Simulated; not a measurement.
## Na(110) slab, 5 layers: phonon inputs changed

Aim: a phonon run on Na(110) slab, 5 layers at the usual settings, then tests of other inputs against it.

Main program and level: unnamed code; DFT PBEsol, scalar-relativistic, plane waves, PAW; PAW set soft_1.

## (1) Starting point

The cell holds 5 atoms: 5 Na. Its edges and angles: a = 3.620 Å, b = 3.620 Å, c = 47.729 Å, α = 90.0°, β = 90.0°, γ = 65.2°. It derives from Na. Vacuum lies along c.

## (2) Modes at Γ

The cell comes from relaxations at this level that are not shown. The zone centre comes first: it holds the modes that light can see, as far as symmetry allows. No field response is asked, since the mesh shows no gap.

input.yaml

```yaml
crystal:
  lattice:
    - [1.9495256958, 3.0498206452, 0.0]
    - [-1.9495256958, 3.0498206452, 0.0]
    - [0.0, 0.0, 47.728533196]
  atoms:
    - { symbol: Na, position: [0.0, 0.0, 0.1352790519] }
    - { symbol: Na, position: [0.5, 0.5, 0.1982831637] }
    - { symbol: Na, position: [0.0, 0.0, 0.2615233313] }
    - { symbol: Na, position: [0.5, 0.5, 0.3247634989] }
    - { symbol: Na, position: [0.0, 0.0, 0.3877676107] }
  periodic: [true, true, false]
kpoints:
  mp_grid: { grid: [12, 12, 1] }
hamiltonian:
  xc: pbesol
  pseudopotentials: { kind: paw, paw: { folder: soft_1 }, xc_functional: pbe }
scf:
  occupations: { method: methfessel_paxton, width: 0.2 }
output:
  eigenvalues: true
phonons:
  method: dfpt
```

Launch:

```
dft run input.yaml --threads 4 --pin off --max-ram 16384MiB --backend cpu --events-out ev --progress --plain --runs-dir out
```

Numbers of over 12 decimals in the logs are rounded to 6 here.

The log of the run:

```text
Warning: crystal.symmetry: narrowed to the stabiliser of the run's FFT grids — unitary ops 8 → 4. A phonons.method: dfpt run fills in the rows of the dynamical matrix that it does not solve by its symmetry operations, which is exact only for operations that map its FFT grids onto themselves: filled in by any other, the frequencies could depend on the order in which like atoms are typed, or, by more than the grids' own error, on where the crystal sits among the grids' points. Excluded: 4 operations. The run can therefore solve more perturbations, solve them on more k-points, or both, and cost more. [rest of the remark cut]
Engine: dft, aarch64-unknown-linux-gnu
Pseudopotentials: kind: paw
Pseudopotential: Na, paw, valence charge 9, recommended cutoff 420 eV (normal), soft_1/Na.paw
Functional definition: PBEsol
  exchange = pbesol_x
  correlation = pbesol_c
Crystal: 5 atoms, lattice volume = 567.559 Å³
Basis set: ecut = 420 eV, 10979 PW (Γ), exchange–correlation on 50×50×640 points (8 copies of the dense FFT grid, shifted against one another)
Bands: 28, of which v1, the nominal top of the filled ones, is band 23 counted from 1 (22 counted from 0)
Symmetry: 8 space group operations
k-points: 43 of 144 (irreducible under 4 space group operations)
Non-local potential: Na, projectors of the file, l = 0: 3, l = 1: 2, l = 2: 1
PAW form: soft (Blöchl's): semilocal exchange-correlation on the pseudo side does not see the compensation charge
PAW frozen core: Na, regenerated for the run's functional, and the local potential with it (the file was generated under x = pbe(κ = 0.804, μ = 0.219515), c = pbe(β = 0.066725))
PAW one-centre angular grid: Na, 110 points (default); XC on 64 Gauss nodes
Initial density: superposition of atomic densities (neutral atoms: chi_scale 0, normalization atom)
Initial wavefunctions: pseudopotential atomic-orbital guess
Functional: x = pbesol(κ = 0.804, μ = 0.123457), c = pbesol(β = 0.046)
SCF iter   1: F=—  HF=-7379.187926 eV  |F-HF|=—  |Δ(HF+E_count)|=         —  Δρ=4.30e-3  dr2=1.93e0  ethr=3.10e-3  ⟨swp⟩=10.5  Hψ=6716  notcnv=0
preconditioner: auto → LDOS  [metal: Δε(μ)=0.032 eV  Ē_g=3.229 eV  σ=0.200 eV  W_gap=0.14  n_scr=26 (ndim 8)  ℏωp=3.5 eV  f_vac=0.642  D(μ)=3.06/eV (n_scr^D=14)  β→1.0]
SCF iter   2: F=—  HF=-7378.995503 eV  |F-HF|=—  |Δ(HF+E_count)|=   1.92e-1  S|Δr|=    0.00e0  Δρ=2.87e-3  dr2=2.96e-2  ethr=3.10e-3  ⟨swp⟩=2.5  Hψ=1762  notcnv=0  defer=17
SCF iter   3: F=—  HF=-7378.994244 eV  |F-HF|=—  |Δ(HF+E_count)|=   1.26e-3  S|Δr|=    0.00e0  Δρ=2.03e-3  dr2=1.16e-2  ethr=6.59e-5  ⟨swp⟩=2.0  Hψ=2249  notcnv=0  defer=17
SCF iter   4: F=—  HF=-7378.987522 eV  |F-HF|=—  |Δ(HF+E_count)|=   6.72e-3  S|Δr|=    0.00e0  Δρ=1.79e-4  dr2=5.44e-4  ethr=2.58e-5  ⟨swp⟩=2.0  Hψ=2075  notcnv=0  defer=17
SCF iter   5: F=—  HF=-7378.987569 eV  |F-HF|=—  |Δ(HF+E_count)|=   4.64e-5  S|Δr|=    0.00e0  Δρ=3.74e-5  dr2=3.23e-5  ethr=1.21e-6  ⟨swp⟩=1.9  Hψ=1323  notcnv=0  defer=17
SCF iter   6: F=—  HF=-7378.987575 eV  |F-HF|=—  |Δ(HF+E_count)|=   6.30e-6  S|Δr|=    0.00e0  Δρ=9.25e-6  dr2=1.91e-6  ethr=7.18e-8  ⟨swp⟩=1.9  Hψ=1312  notcnv=0  defer=17
SCF iter   7: F=—  HF=-7378.987613 eV  |F-HF|=—  |Δ(HF+E_count)|=   3.76e-5  S|Δr|=    0.00e0  Δρ=3.24e-6  dr2=7.39e-8  ethr=4.24e-9  ⟨swp⟩=2.0  Hψ=1337  notcnv=0  defer=15
SCF iter   8: F=—  HF=-7378.987613 eV  |F-HF|=—  |Δ(HF+E_count)|=   9.95e-8  S|Δr|=    0.00e0  Δρ=2.41e-6  dr2=1.61e-8  ethr=1.64e-10  ⟨swp⟩=2.5  Hψ=2041  notcnv=0  defer=15
SCF iter   9: F=—  HF=-7378.987613 eV  |F-HF|=—  |Δ(HF+E_count)|=   6.93e-9  S|Δr|=    0.00e0  Δρ=3.01e-7  dr2=4.68e-10  ethr=3.57e-11  ⟨swp⟩=2.0  Hψ=1982  notcnv=0  defer=15
SCF iter  10: F=—  HF=-7378.987613 eV  |F-HF|=—  |Δ(HF+E_count)|=   3.98e-9  S|Δr|=    0.00e0  Δρ=4.47e-8  dr2=2.35e-11  ethr=1.04e-12  ⟨swp⟩=2.2  Hψ=2043  notcnv=0  defer=15
SCF iter  11: F=-7378.987613 eV  HF=-7378.987613 eV  |F-HF|=1.09e-10  |Δ(HF+E_count)|=  2.78e-10  S|Δr|=    0.00e0  Δρ=7.11e-9  dr2=3.26e-13  ethr=1.00e-12  ⟨swp⟩=12.0  Hψ=6408  notcnv=0
SCF 1 converged in 11 iterations: F = -7378.987613 eV  dr2 = 3.26e-13
  greatest PAW one-centre occupation: 0.999 electrons in one spin orbital (limit 2), on the Na atom at site 4 (counted from 0), in its partial waves of l = 0
DFPT response loops at Γ: preconditioner auto → none (partly filled bands, converged f_vac=0.650); β = 0.50; Broyden in place of MSR1
SCF converged after 11 iterations
Stability not checked: this state was not tested for a lower state beside it, because cold or Methfessel-Paxton smearing, or corrected tetrahedra, fill the levels in a way that the test cannot read (fill_not_monotonic; see scf.lower_state_search)
Free energy (F): -7378.987613 eV
Harris-Foulkes:  -7378.987613 eV  (|F-HF|=1.09e-10)
Internal energy: -7378.987279 eV  (E = F + TS)
E sigma→0 (E₀):  -7378.987529 eV
Entropy (-TS):   -0.000333 eV (-0.067 meV/atom)
Fermi energy:    -2.936041 eV
--- Per-component energies (eV) ---
  E_band       = -1412.290737
  E_kinetic    = 564.738192
  E_local      = -115726.548129  (includes V_loc(G=0)·N_el)
  E_nonlocal   = 1393.190070
  E_hartree    = 56538.434697
  E_xc         = -177.961560
  E_vxc        = -230.083401  (∫ρ·V_xc dr)
  E_paw        = -1418.369212  (= ΣΔE_a)
  E_vpaw       = -490.456860  (= ΣTr[D̂ρ^β])
  E_aug_tail   = 0.000105  (compensation charges beyond the density's cutoff)
  E_ewald      = 51447.255089
  E_core_change = 0.273469  (= ΣΔE_core)
  E_smearing   = -0.000333  (= −TS)
  E_closure    = 0.000000  (closes the sum)
  Σ components = -7378.987613   (vs F -7378.987613, Δ=0.00e0)
--- Band table (eV; the first three rows and the last of 43) ---
  k-point 0: bands = [... 19 lower, -27.6861, -6.1511, -5.7906, -5.1551, -4.2916, -3.2581, -2.3495, -1.0770, ... 1 higher]
  k-point 1: bands = [... 19 lower, -27.6871, -6.0514, -5.6915, -5.0569, -4.1945, -3.1623, -2.2587, -0.9826, ... 1 higher]
  k-point 2: bands = [... 19 lower, -27.6891, -5.7534, -5.3952, -4.7633, -3.9043, -2.8762, -1.9860, -0.7031, ... 1 higher]
  k-point 42: bands = [... 19 lower, -27.6965, -2.3388, -2.0214, -1.8821, -1.5161, -1.4428, -0.8867, -0.6319, ... 1 higher]
--- Phonons (Γ-DFPT): 15 representative perturbations + reference, on 43 of 144 k-points (Σ response iterations 63) ---
  ASR residual: 2.477e-5 → 0.000e0 eV/Å²; symmetrization residual: 8.620e-6 eV/Å²
  The last average, over the group as it would stand without the narrowing to the FFT grids, took up to 1.637e-6 eV/Å² of the zone centre's force constants
  ASR residual per site (eV/Å²): 1.67e-5 2.48e-5 1.19e-5 2.47e-5 1.09e-5
  Γ frequencies (cm⁻¹): -23.85 -20.41 -14.76 -7.65 0.00 0.00 0.00 25.55 42.83 49.00 67.45 78.58 78.62 107.31 129.68
  non-analytic LO–TO correction: not included (Born effective charges unavailable; polar crystals: no LO–TO splitting at Γ)
```

Run time: 5.4 min. Hardware: 4 threads of Arm Neoverse V1, shared host; peak memory 2.4 GiB.

Numbers from this step:

| Item | Value |
| --- | --- |
| gap on the k-mesh | 0 eV |
| sum-rule residual before enforcement | 2.48e-5 eV/Å² |
| point group | mmm |
| area per atom | 2.378 Å² |
| highest optical mode at the zone centre (no LO-TO term) | 129.7 cm⁻¹ |
| lowest optical zone-centre mode | -23.85 cm⁻¹ |

Patterns of degenerate modes are one choice out of their space. Modes at Γ (negative means imaginary):

```tsv
mode	frequency (cm⁻¹)	symmetry
1	-23.9	B2u
2	-20.4	B3g
3	-14.8	B2u
4	-7.7	B3g
5	0.0	acoustic
6	0.0	acoustic
7	0.0	acoustic
8	25.6	B2g
9	42.8	Ag
10	49.0	B3u
11	67.5	B2g
12	78.6	B1u
13	78.6	B3u
14	107.3	Ag
15	129.7	B1u
```

Displacements in mode 1 (-23.9 cm⁻¹), the largest set to 1:
```
Na1  0.00  0.33  0.00
Na2  0.00 -0.83  0.00
Na3  0.00  1.00  0.00
Na4  0.00 -0.83  0.00
Na5  0.00  0.33  0.00
```

Displacements in mode 15 (129.7 cm⁻¹), the largest set to 1:
```
Na1  0.00  0.00  0.30
Na2  0.00  0.00 -0.80
Na3  0.00  0.00  1.00
Na4  0.00  0.00 -0.80
Na5  0.00  0.00  0.30
```

Before it was imposed, the acoustic sum rule was missed by 2.5e-5 eV/Å². Small misses are needed for a sound result but don't prove that mesh and cutoff are converged. The lowest optical mode is imaginary, 23.9i cm⁻¹, so the energy falls along it.

## (3) Response at finite wavevector

Stability and thermal properties need the whole zone. Linear response on a 2×2×1 q mesh gives force constants as far as a supercell of that size would.

Changes to input.yaml since step 2:

```diff
@@ -23 +23,6 @@
   method: dfpt
+  qmesh: [2, 2, 1]
+  temperatures: { t_max: 1000, t_step: 50 }
+  qpath:
+    path: [[0.0, 0.0, 0.0], [0.5, 0.5, 0.0], [0.64784742, 0.35215258, 0.0]]
+    npoints: 10
```

The log of the run:

```text
[...]
Crystal: 5 atoms, lattice volume = 567.559 Å³
Basis set: ecut = 420 eV, 10979 PW (Γ), exchange–correlation on 50×50×640 points (8 copies of the dense FFT grid, shifted against one another)
Bands: 28, of which v1, the nominal top of the filled ones, is band 23 counted from 1 (22 counted from 0)
Symmetry: 8 space group operations
k-points: 43 of 144 (irreducible under 4 space group operations)
[...]
SCF iter   1: F=—  HF=-7379.187926 eV  |F-HF|=—  |Δ(HF+E_count)|=         —  Δρ=4.30e-3  dr2=1.93e0  ethr=3.10e-3  ⟨swp⟩=10.5  Hψ=6716  notcnv=0
[...]
SCF iter  11: F=-7378.987613 eV  HF=-7378.987613 eV  |F-HF|=1.09e-10  |Δ(HF+E_count)|=  2.78e-10  S|Δr|=    0.00e0  Δρ=7.11e-9  dr2=3.26e-13  ethr=1.00e-12  ⟨swp⟩=12.0  Hψ=6408  notcnv=0
SCF 1 converged in 11 iterations: F = -7378.987613 eV  dr2 = 3.26e-13
[...]
phonons: the bands overlap, so this run is a metal and interpolates without the dipole-dipole term. If the crystal is really an insulator or semiconductor, its LO-TO splitting is missing
NSCF: frozen V_eff on 43 k-points
WARN: eigensolver did not converge (k=25): 1 band(s) unlocked after 2 eigensolves, warm-restarted (20 sweeps on the last) at ethr=1.18e-12 eV (storage-precision floor; scheduled 1.00e-12 eV) (lowest unlocked band 27, counted from 0; max residual 9.19e-6 eV among the unlocked bands, 9.19e-6 eV over every band; other slots of this pass that fall short are told together in one closing line; warning suppressed until the next SCF loop or pass starts)
WARN: eigensolver did not converge in 4 slots of this pass, the one above among them; of largest residual over every band (k=29): 1 band(s) unlocked (lowest unlocked band 27, counted from 0; max residual 4.13e-5 eV among the unlocked bands, 4.13e-5 eV over every band); of lowest unlocked band (k=25): band 27
[...]
DFPT response loops at q = (0, 0, 0) (fractional): preconditioner auto → none (partly filled bands, converged f_vac=0.650); β = 0.50; Broyden in place of MSR1
[...]
SCF converged after 11 iterations
[...]
Free energy (F): -7378.987613 eV
[...]
Internal energy: -7378.987279 eV  (E = F + TS)
E sigma→0 (E₀):  -7378.987529 eV
Entropy (-TS):   -0.000333 eV (-0.067 meV/atom)
Fermi energy:    -2.936041 eV
[...]
--- Band table (eV; the first three rows and the last of 43) ---
  k-point 0: bands = [... 19 lower, -27.6861, -6.1511, -5.7906, -5.1551, -4.2916, -3.2581, -2.3495, -1.0770, ... 1 higher]
  k-point 1: bands = [... 19 lower, -27.6871, -6.0514, -5.6915, -5.0569, -4.1945, -3.1623, -2.2587, -0.9826, ... 1 higher]
  k-point 2: bands = [... 19 lower, -27.6891, -5.7534, -5.3952, -4.7633, -3.9043, -2.8762, -1.9860, -0.7031, ... 1 higher]
  k-point 42: bands = [... 19 lower, -27.6965, -2.3388, -2.0214, -1.8821, -1.5161, -1.4428, -0.8867, -0.6319, ... 1 higher]
--- Phonons (Γ-DFPT): 15 representative perturbations + reference (Σ response iterations 63) ---
  ASR residual: 2.510e-5 → 0.000e0 eV/Å²; symmetrization residual: 8.411e-6 eV/Å²
[...]
ASR residual per site (eV/Å²): 1.79e-5 2.50e-5 1.22e-5 2.51e-5 1.23e-5
[...]
--- Phonons (arbitrary-q DFPT): 3 irreducible q on the 2×2×1 mesh ---
  q = [0.0000, 0.0000, 0.0000] (star 1, of the zone-centre solve; hermiticity 2.16e-5, symmetrization 5.37e-12, taken by the last average 2.13e-6): -23.85 -20.41 -14.76 -7.65 -0.00 -0.00 0.00 25.55 42.83 49.00 67.45 78.58 78.62 107.31 129.68
  q = [0.0000, -0.5000, 0.0000] (star 2, 15 solved perturbations on 74 of 144 k-point pairs; hermiticity 3.03e-5, symmetrization 5.02e-8, taken by the last average 5.28e-6): 43.10 47.24 51.69 56.22 63.09 76.24 77.69 91.41 92.85 93.44 123.75 127.17 128.12 131.95 133.59
[...]
sum rule: each row above includes the acoustic sum rule's correction from the zone centre's row sums; it moved no ω² by more than (0.54 cm⁻¹)²
  mesh force constants: q→R imaginary residual 9.99e-18; ASR residual 2.510e-5 → 0.000e0 eV/Å²; symmetrization residual 5.551e-17 eV/Å²
  interpolated dispersion: 21 rows × 15 modes
  density of states and harmonic sums: on the 20×20×1 q-mesh, interpolated from the force constants of a 2×2×1 supercell (no non-analytic term)
  largest difference from the sums on the solved wave vectors: F 4.15e-1 eV, S 5.65e-4 and C_V 1.50e-4 eV/K
  zero-point energy: 0.077824 eV/cell   skipped modes (ω ≤ 0): 38, of them read as no rigid motion or as one in doubt: 35 (2.475e-1 modes/cell left out, lowest -24.52 cm⁻¹)   left out of the sums: 1.70e-2 of the cell's modes: C_V's classical limit lies that fraction below 3 k_B per atom; for a crystal, a wire or a layer, F and S can be off by more, and a phonons.interpolated_qmesh denser along its periods is the remedy for the sampling
```

Elapsed: 24 min, on 4 threads; peak memory 3.2 GiB.

Numbers from this step:

```yaml
sum_rule_residual_before_enforcement: 2.51e-5 eV/Å²
lowest_frequency_on_the_path: -24.52 cm⁻¹
highest_frequency_on_the_path_or_at_a_solved_wavevector: 134.5 cm⁻¹
lowest_mode_on_the_q_mesh_acoustic_modes_at_gamma_apart: -24.52 cm⁻¹
```

Frequencies (cm⁻¹) solved at each irreducible wavevector; negative means imaginary. Frequencies by wavevector, by row:

```tsv
q in reciprocal lattice units	star	mode 1	mode 2	mode 3	mode 4	mode 13	mode 14	mode 15
0 0 0	1	-23.9	-20.4	-14.8	-7.7	78.6	107.3	129.7
0 -0.5 0	2	43.1	47.2	51.7	56.2	128.1	131.9	133.6
-0.5 -0.5 0	1	-24.5	30.9	75.6	81	128	132.4	134.5
```

Symmetry leaves 3 wavevectors to solve. The lowest mode among them, the acoustic zeros apart, lies at q = (-0.5, -0.5, 0) and is imaginary, 24.5i cm⁻¹, so the energy falls along it.

## (4) Test: Fermi-Dirac smearing 1 eV

The change under test: Fermi-Dirac smearing 1 eV. Smearing changes how the states near the Fermi level or the gap screen a displacement. Against the base run the input also has a cap on SCF iterations.

Changes to input.yaml since step 3:

```diff
@@ -18,3 +18,4 @@
 scf:
-  occupations: { method: methfessel_paxton, width: 0.2 }
+  occupations: { method: fermi_dirac, width: 1.0 }
+  max_iter: 100
 output:
```

The log of the run:

```text
Warning: crystal.symmetry: narrowed to the stabiliser of the run's FFT grids — unitary ops 8 → 4. A phonons.method: dfpt run fills in the rows of the dynamical matrix that it does not solve by its symmetry operations, which is exact only for operations that map its FFT grids onto themselves: filled in by any other, the frequencies could depend on the order in which like atoms are typed, or, by more than the grids' own error, on where the crystal sits among the grids' points. Excluded: 4 operations. The run can therefore solve more perturbations, solve them on more k-points, or both, and cost more. [rest of the remark cut]
band count auto-derived: 92 (N_el = 45.0; filled up to band 23; 28 by the electrons, moments and atoms)
Engine: dft, aarch64-unknown-linux-gnu
Pseudopotentials: kind: paw
Pseudopotential: Na, paw, valence charge 9, recommended cutoff 420 eV (normal), soft_1/Na.paw
Functional definition: PBEsol
  exchange = pbesol_x
  correlation = pbesol_c
Crystal: 5 atoms, lattice volume = 567.559 Å³
Basis set: ecut = 420 eV, 10979 PW (Γ), exchange–correlation on 50×50×640 points (8 copies of the dense FFT grid, shifted against one another)
Bands: 92, of which v1, the nominal top of the filled ones, is band 23 counted from 1 (22 counted from 0)
Symmetry: 8 space group operations
k-points: 43 of 144 (irreducible under 4 space group operations)
Non-local potential: Na, projectors of the file, l = 0: 3, l = 1: 2, l = 2: 1
PAW form: soft (Blöchl's): semilocal exchange-correlation on the pseudo side does not see the compensation charge
PAW frozen core: Na, regenerated for the run's functional, and the local potential with it (the file was generated under x = pbe(κ = 0.804, μ = 0.219515), c = pbe(β = 0.066725))
PAW one-centre angular grid: Na, 110 points (default); XC on 64 Gauss nodes
Initial density: superposition of atomic densities (neutral atoms: chi_scale 0, normalization atom)
Initial wavefunctions: pseudopotential atomic-orbital guess
Functional: x = pbesol(κ = 0.804, μ = 0.123457), c = pbesol(β = 0.046)
iter 1 solved again at ethr=1.49e-3 eV; its pass at ethr=3.10e-3 eV (dr2=6.72e-1 eV) is discarded
SCF iter   1: F=—  HF=-7382.939701 eV  |F-HF|=—  |Δ(HF+E_count)|=         —  Δρ=3.82e-3  dr2=6.88e-1  ethr=1.49e-3  ⟨swp⟩=1.0  Hψ=26584  notcnv=0
preconditioner: auto → LDOS  [metal: Δε(μ)=0.037 eV  Ē_g=12.149 eV  σ=1.000 eV  W_gap=0.01  n_scr=26 (ndim 8)  ℏωp=3.5 eV  f_vac=0.642  D(μ)=2.17/eV (n_scr^D=12)  β→1.0]
SCF iter   2: F=—  HF=-7382.868594 eV  |F-HF|=—  |Δ(HF+E_count)|=   7.11e-2  Δρ=2.47e-3  dr2=1.81e-2  ethr=1.49e-3  ⟨swp⟩=1.0  Hψ=3970  notcnv=0
SCF iter   3: F=—  HF=-7382.867663 eV  |F-HF|=—  |Δ(HF+E_count)|=   9.31e-4  Δρ=1.35e-3  dr2=5.16e-3  ethr=4.03e-5  ⟨swp⟩=2.0  Hψ=5535  notcnv=0
SCF iter   4: F=—  HF=-7382.865018 eV  |F-HF|=—  |Δ(HF+E_count)|=   2.65e-3  Δρ=3.89e-4  dr2=9.16e-4  ethr=1.15e-5  ⟨swp⟩=2.1  Hψ=5797  notcnv=0
SCF iter   5: F=—  HF=-7382.864751 eV  |F-HF|=—  |Δ(HF+E_count)|=   2.67e-4  Δρ=9.60e-5  dr2=4.17e-5  ethr=2.04e-6  ⟨swp⟩=3.0  Hψ=6245  notcnv=0
SCF iter   6: F=—  HF=-7382.864734 eV  |F-HF|=—  |Δ(HF+E_count)|=   1.71e-5  Δρ=1.38e-5  dr2=1.06e-6  ethr=9.26e-8  ⟨swp⟩=2.3  Hψ=6054  notcnv=0
SCF iter   7: F=—  HF=-7382.864775 eV  |F-HF|=—  |Δ(HF+E_count)|=   4.13e-5  Δρ=2.88e-6  dr2=3.73e-8  ethr=2.36e-9  ⟨swp⟩=4.0  Hψ=8157  notcnv=0
SCF iter   8: F=—  HF=-7382.864775 eV  |F-HF|=—  |Δ(HF+E_count)|=   1.17e-7  Δρ=3.78e-7  dr2=1.76e-9  ethr=8.28e-11  ⟨swp⟩=4.2  Hψ=6891  notcnv=0
SCF iter   9: F=—  HF=-7382.864775 eV  |F-HF|=—  |Δ(HF+E_count)|=   5.24e-9  Δρ=6.65e-8  dr2=1.19e-10  ethr=3.92e-12  ⟨swp⟩=4.5  Hψ=7369  notcnv=0
SCF iter  10: F=-7382.864775 eV  HF=-7382.864775 eV  |F-HF|=1.68e-10  |Δ(HF+E_count)|=   6.03e-8  Δρ=1.28e-8  dr2=2.03e-12  ethr=1.00e-12  ⟨swp⟩=21.0  Hψ=27789  notcnv=0
Error: refused after 10 iterations: slab_electrons_in_vacuum = 2.79e-4 (threshold 1.00e-6); electrons that its smearing lays highest leave the slab for the vacuum on both its sides, from a quarter of the vector that does not repeat out to the cut: the least energy of a wave there at their k-point stands 7.7 eV under their level, and 2.79e-4 e/Å² of theirs stand a quarter out or further, so that the energy and levels can hang on that vector's length. Under a cutoff below the recommended one the basis itself can leave a density there or draw electrons out: first raise basis.ecutwfc. Narrow scf.occupations.width, or fill by another scf.occupations.method. [rest of the remark cut]
```

Wall time 41 s (4 threads); peak memory 2.2 GiB.

Residual by cycle:

cycle, log10 residual and a bar from the least value:
```
        1       -0.2 ##############################
        2       -1.7 ##########################
        3       -2.3 ########################
        4       -3.0 #######################
        5       -4.4 ###################
        6       -6.0 ###############
        7       -7.4 ###########
        8       -8.8 ########
        9       -9.9 #####
       10      -11.7
```

The run ended with an error.

After 10 cycles the residual stands at 2.0e-12.

The program's message: “refused after 10 iterations: slab_electrons_in_vacuum = 2.79e-4 (threshold 1.00e-6); electrons that its smearing lays highest leave the slab for the vacuum on both its sides, from a quarter of the vec …”

The fault put into the input: a smearing of electronvolts.

(Continued in part 2 of 2.)

[Logs are printed without paths, hosts, clocks, repeated set-up lines and the standing remarks that a program may print on its own settings, such as how far it seeks lower states.]

[Hosts, paths, dates, database ids (printed as entryN), source tags and the programs' standing remarks are cut or masked in the printed files.]
